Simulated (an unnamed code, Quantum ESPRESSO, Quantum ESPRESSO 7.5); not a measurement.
# Band edges of 1T-HfSSe, 1 layer under strain

How do the band edges of 1T-HfSSe, 1 layer move against the vacuum when the sheet is stretched?

Method: plane-wave DFT, PBE, GBRV ultrasoft pseudopotentials (geometry by the unnamed code with PAW datasets; geometry under PBE), in Quantum ESPRESSO 7.5.

## 1. Starting point

The cell holds 3 atoms: 1 Se, 1 Hf and 1 S. Its edges and angles: a = 3.700 Å, b = 3.700 Å, c = 18.362 Å, α = 90.0°, β = 90.0°, γ = 120.0°. It derives from HfSSe. Vacuum lies along c.

This sheet is a model structure: its symmetry is held, and its stability is not tested here.

## 2. Geometry from the unnamed code

The geometry comes first, from a plane-wave PAW code, so that the later runs on this slab share one structure.

File input.yaml:

```yaml
crystal:
  lattice:
    - [3.7, 0.0, 0.0]
    - [-1.85, 3.204293994, 0.0]
    - [0.0, 0.0, 18.3621215752]
  atoms:
    - { symbol: Se, position: [0.6666666667, 0.3333333333, 0.408449534] }
    - { symbol: Hf, position: [0.0, 0.0, 0.5066088195] }
    - { symbol: S, position: [0.3333333333, 0.6666666667, 0.591550466] }
kpoints:
  mp_grid: { grid: [12, 12, 1] }
hamiltonian:
  xc: pbe
scf:
  occupations: { method: fermi_dirac, width: 0.05 }
  convergence: { dr2_threshold: 1.0e-08 }
efield:
  axis: 3
  dipole_correction: true
  ramp_position: 0.97
  ramp_width: 0.04
relax:
  f_tol: 0.01
  cell: { fix: [c, alpha, beta] }
output:
  write_potential: true
  write_density: true
  volumetric_format: npy
```

Launch:

```sh
> dft run input.yaml --threads 2 --pin off --max-ram 4096MiB --backend cpu --events-out ev --progress --plain --runs-dir out
```

The runs that follow: running the series; the script: RPBE, GBRV ultrasoft; by hand. Settings of the main run: cutoff 40 Ry, smearing, fd smearing, smearing width 0.002 Ry, SCF threshold 1.00e-9, maxstep 100, strains (-0.03, -0.015, 0, 0.015, 0.03), filled 12, k 12, k2 12, gbrv-pbe-1.5 potentials, 12×12×1 k-mesh, assume isolated esm, esm bc bc1.

What does the calculation give for the C11 + C12, heights clamped, PBE, GBRV ultrasoft; and gap on the mesh at zero strain, PBE, GBRV ultrasoft?

The sheet's biaxial stiffness comes to 130 N/m and its gap at zero strain to 0.86 eV (PBE, GBRV ultrasoft). From −3 % to +3 % the gap on the mesh goes from 0.58 to 1.08 eV; it is indirect at every strain. Heights are clamped under strain, which makes a sheet with several atomic planes too stiff.

```
C11 + C12, heights clamped, PBE, GBRV ultrasoft                                               : 130 N/m
gap on the mesh at zero strain, PBE, GBRV ultrasoft                                           : 0.86 eV
valence top below the vacuum at zero strain, PBE, GBRV ultrasoft                              : 5.83 eV
shift of the valence top per unit biaxial strain, PBE, GBRV ultrasoft                         : -8.0 eV
shift of the conduction bottom per unit biaxial strain, PBE, GBRV ultrasoft                   : 0.3 eV
C11 + C12, heights clamped, RPBE, GBRV ultrasoft (made under PBE)                             : 132 N/m
gap on the mesh at zero strain, RPBE, GBRV ultrasoft (made under PBE)                         : 0.93 eV
valence top below the vacuum at zero strain, RPBE, GBRV ultrasoft (made under PBE)            : 5.77 eV
shift of the valence top per unit biaxial strain, RPBE, GBRV ultrasoft (made under PBE)       : -8.0 eV
shift of the conduction bottom per unit biaxial strain, RPBE, GBRV ultrasoft (made under PBE) : 0.4 eV
```

Zero strain is the PBE cell; under RPBE the energy is lowest near +1.0 %, so its stiffness is taken away from its own minimum. Semilocal gaps are too small. Spin-orbit coupling is left out; depending on the atoms that carry the levels of interest, it can split and shift them by tenths of an eV to an eV or more.

Measured cost (HfSeS, k-mesh 12×12×1), on shared hosts:

| program | run | level | atoms | cutoff | hardware | wall time |
| --- | --- | --- | --- | --- | --- | --- |
| unnamed code | cell relaxation | PBE | 3 | 420 eV | 2 threads of Arm Neoverse V2 | 24 s |

[Logs are printed without paths, hosts, clocks, repeated set-up lines and the standing remarks that a program may print on its own settings, such as how far it seeks lower states.]

[Hosts, paths, dates, database ids (printed as entryN), source tags and the programs' standing remarks are cut or masked in the printed files.]

[Maps of the electrostatic potential energy from the unnamed code leave out the sawtooth potential of an applied field or a dipole correction, so their vacuum need not be flat; planar profiles and work functions include it.]
